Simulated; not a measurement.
# SiTe2 monolayer (2H): phonon inputs changed

Aim: a phonon run on SiTe2 monolayer (2H) at the usual settings, then tests of other inputs against it.

Method: DFT PBEsol, scalar-relativistic, plane waves, PAW; PAW set soft_1.

Report form: the programs' logs are mostly left out.

### 1. The structure

The cell holds 3 atoms: 1 Si and 2 Te. Its edges and angles: a = 3.510 Å, b = 3.510 Å, c = 31.000 Å, α = 90.0°, β = 90.0°, γ = 120.0°. Vacuum lies along c.

### 2. Linear response at the zone centre

The cell comes from relaxations at this level that are not shown. The zone centre comes first: it holds the modes that light can see, as far as symmetry allows. No field response is asked, since the mesh shows no gap.

Contents of input.yaml:

```yaml
crystal:
  lattice:
    - [3.5097188352, 0.0, 0.0]
    - [-1.7548594176, 3.0395056715, 0.0]
    - [0.0, 0.0, 31.0]
  atoms:
    - { symbol: Si, position: [0.3333333333, 0.6666666667, 0.3225806452] }
    - { symbol: Te, position: [0.6666666667, 0.3333333333, 0.3837394854] }
    - { symbol: Te, position: [0.6666666667, 0.3333333333, 0.2614218049] }
  periodic: [true, true, false]
kpoints:
  mp_grid: { grid: [18, 18, 1] }
hamiltonian:
  xc: pbesol
  pseudopotentials: { kind: paw, paw: { folder: soft_1 }, xc_functional: pbe }
scf:
  occupations: { method: methfessel_paxton, width: 0.2 }
output:
  eigenvalues: true
phonons:
  method: dfpt
```

The run is started by

```sh
> dft run input.yaml --threads 4 --pin off --max-ram 16384MiB --backend cpu --events-out ev --progress --plain --runs-dir out
```

The job ended after 2 min (4 threads of Arm Neoverse V1, shared host; peak memory 2.2 GiB).

This step gave:

```
gap on the k-mesh                                       : 0 eV
sum-rule residual before enforcement                    : 1.67e-5 eV/Å²
point group                                             : -6m2
area per atom                                           : 3.556 Å²
highest optical mode at the zone centre (no LO-TO term) : 193.6 cm⁻¹
lowest optical zone-centre mode                         : 61.97 cm⁻¹
```

Patterns of degenerate modes are one choice out of their space. The modes at Γ (shares of kinetic energy by element, %):

```
mode  frequency (cm⁻¹)  symmetry  Si %  Te %
   1               0.0  acoustic    10    90
   2               0.0  acoustic    10    90
   3               0.0  acoustic    10    90
   4              62.0       E''     0   100
   5              62.0       E''     0   100
   6             131.9       A1'     0   100
   7             174.4        E'    90    10
   8             174.4        E'    90    10
   9             193.6      A2''    90    10
```

Displacements in mode 4 (62.0 cm⁻¹), the largest set to 1:
```
Si1  0.00  0.00  0.00
Te2  0.14  1.00  0.00
Te3 -0.14 -1.00  0.00
```

Displacements in mode 9 (193.6 cm⁻¹), the largest set to 1:
```
Si1  0.00  0.00  1.00
Te2  0.00  0.00 -0.11
Te3  0.00  0.00 -0.11
```

Before it was imposed, the acoustic sum rule was missed by 1.7e-5 eV/Å². Small misses are needed for a sound result but don't prove that mesh and cutoff are converged. The lowest optical mode is real, 62.0 cm⁻¹.

### 3. Phonons on a q mesh

Stability and thermal properties need the whole zone. Linear response on a 6×6×1 q mesh gives force constants as far as a supercell of that size would.

Edit input.yaml of step 2 so:

```diff
@@ -21 +21,10 @@
   method: dfpt
+  qmesh: [6, 6, 1]
+  temperatures: { t_max: 1000, t_step: 50 }
+  qpath:
+    path:
+      - [0.0, 0.0, 0.0]
+      - [0.5, 0.0, 0.0]
+      - [0.33333333, 0.33333333, 0.0]
+      - [0.0, 0.0, 0.0]
+    npoints: 10
```

Elapsed: 31 min, on 4 threads; peak memory 4.7 GiB.

This step gave:

* sum-rule residual before enforcement: 1.94e-5 eV/Å²
* lowest frequency on the path: -17.28 cm⁻¹
* highest frequency on the path or at a solved wavevector: 258.4 cm⁻¹
* lowest mode on the q mesh (acoustic modes at Γ apart): -10.15 cm⁻¹

Frequencies (cm⁻¹) solved at each irreducible wavevector; negative means imaginary. Frequencies by wavevector, by row:

```
q in reciprocal lattice units  star  mode 1  mode 2  mode 3  mode 4  mode 5  mode 6  mode 7  mode 8  mode 9
                        0 0 0     1       0       0       0      62      62   131.9   174.4   174.4   193.6
                   0 0.1667 0     6   -10.2    29.4    52.4    63.7    68.6     115   171.4   186.1   194.9
                   0 0.3333 0     6    28.8    45.8    73.9    75.6      86   103.3   150.1   185.7   233.2
                     0 -0.5 0     3      -9    50.1    76.2    87.9    96.3   116.6   123.9   192.1   257.8
              0.1667 0.1667 0     6    -4.8    45.9    69.3      77    78.4   108.6   187.6   190.7   224.8
              0.1667 0.3333 0    12    37.1    54.9    58.9    84.1    94.9   103.2   173.7     196   247.4
              0.3333 0.3333 0     2    48.1    63.7    77.8    79.6    99.9   109.8   165.9   204.7   258.4
```

Symmetry leaves 7 wavevectors to solve. The lowest mode among them, the acoustic zeros apart, lies at q = (0, 0.167, 0) and is imaginary, 10.2i cm⁻¹, so the energy falls along it. Between them the interpolated path dips to 17i cm⁻¹.

### 4. Test: Raman by displacements

The change under test: Raman by displacements. Against the base run the input also has a cap on SCF iterations.

This step: DFT PBEsol, scalar-relativistic, plane waves, PAW.

input.yaml, the sections that differ from step 3:

```yaml
scf:
  occupations: { method: methfessel_paxton, width: 0.2 }
  max_iter: 90
phonons:
  method: fd
  supercell: [1, 1, 1]
  raman: true
# crystal, kpoints, hamiltonian, output: as in step 3
```

It took 0.04 s on 4 threads; peak memory 0.033 GiB.

The input was rejected at the start.

The program's message: “Error: invalid value for `phonons.raman`: set with method: fd — Raman tensors are formed of the response to a field inside a basis, which finite displacements do not solve; remove raman or use method: …”

The fault put into the input: Raman tensors asked of finite displacements.

### 5. Test: symmetry off

The change under test: symmetry off. The result should not change, only the cost. Against the base run the input also has no q mesh.

This step: DFT PBEsol, scalar-relativistic, plane waves, PAW; PAW set soft_1.

input.yaml, the sections that differ from step 4:

```yaml
crystal:
  lattice:
    - [3.5097188352, 0.0, 0.0]
    - [-1.7548594176, 3.0395056715, 0.0]
    - [0.0, 0.0, 31.0]
  atoms:
    - { symbol: Si, position: [0.3333333333, 0.6666666667, 0.3225806452] }
    - { symbol: Te, position: [0.6666666667, 0.3333333333, 0.3837394854] }
    - { symbol: Te, position: [0.6666666667, 0.3333333333, 0.2614218049] }
  symmetry: { detect: false }
  periodic: [true, true, false]
scf:
  occupations: { method: methfessel_paxton, width: 0.2 }
phonons:
  method: dfpt
# kpoints, hamiltonian, output: as in step 4
```

The job ended after 5.1 min (4 threads; peak memory 3.4 GiB; 19 min of CPU time).

This step gave:

```yaml
sum_rule_residual_before_enforcement: 2.31e-5 eV/Å²
```

Patterns of degenerate modes are one choice out of their space. The modes at Γ (shares of kinetic energy by element, %):

(Unchanged from step 2.)

With symmetry off the modes at Γ move by less than 0.1 cm⁻¹.

### 6. Test: listed wavevectors

The change under test: listed wavevectors. Wavevectors can be solved one by one, with no interpolation.

Edit input.yaml of step 5 so:

```diff
@@ -9,3 +9,2 @@
     - { symbol: Te, position: [0.6666666667, 0.3333333333, 0.2614218049] }
-  symmetry: { detect: false }
   periodic: [true, true, false]
@@ -22 +21,2 @@
   method: dfpt
+  qpoints: [[0.5, 0, 0], [0.5, 0.5, 0], [0.25, 0, 0]]
```

Run time: 32 s. Hardware: 4 threads; peak memory 1.6 GiB.

The run ended with an error after its SCF cycle had converged; no result of it is taken.

The program's message: “the 18x18x1 k mesh cannot serve 1 of the 3 requested q, among them q = (0.25, 0, 0) of phonons.qpoints (the mesh's divisions times q: (4.5, 0, 0)), which it misses, and this state has partly filled ba …”

### 7. Results

| Item | Value |
| --- | --- |
| highest optical mode at the zone centre (no LO-TO term), base | 194 cm⁻¹ |
| lowest optical zone-centre mode, base | 62.0 cm⁻¹ |
| highest optical mode at the zone centre (no LO-TO term), symmetry off | 194 cm⁻¹ |
| lowest optical zone-centre mode, symmetry off | 62.0 cm⁻¹ |

**Reading.** With Raman by displacements the run was refused at the start: Raman tensors asked of finite displacements. With symmetry off the modes at Γ move by less than 0.1 cm⁻¹. With listed wavevectors the run ended with an error. The base run itself has imaginary modes: it ran to its end, but the structure is not a minimum. With no gap, or one that is small against the smearing, the frequencies hang on the k mesh and the smearing, most of all near Kohn anomalies. In a sheet or slab the interpolated bending branch near Γ is rough, since the rotational sum rule isn't imposed. Spin-orbit coupling is left out, which can matter for the heavy elements here. The PAW files were made for PBE and serve the other functionals too. A phonon run warned that its eigensolver left some bands unconverged in a pass. The starting cell was built on a prototype and not taken from a measurement. These are harmonic frequencies at zero temperature: anharmonic shifts, linewidths and thermal expansion are left out.

[Logs are printed without paths, hosts, clocks, repeated set-up lines and the standing remarks that a program may print on its own settings, such as how far it seeks lower states.]

[Hosts, paths, dates, database ids (printed as entryN), source tags and the programs' standing remarks are cut or masked in the printed files.]
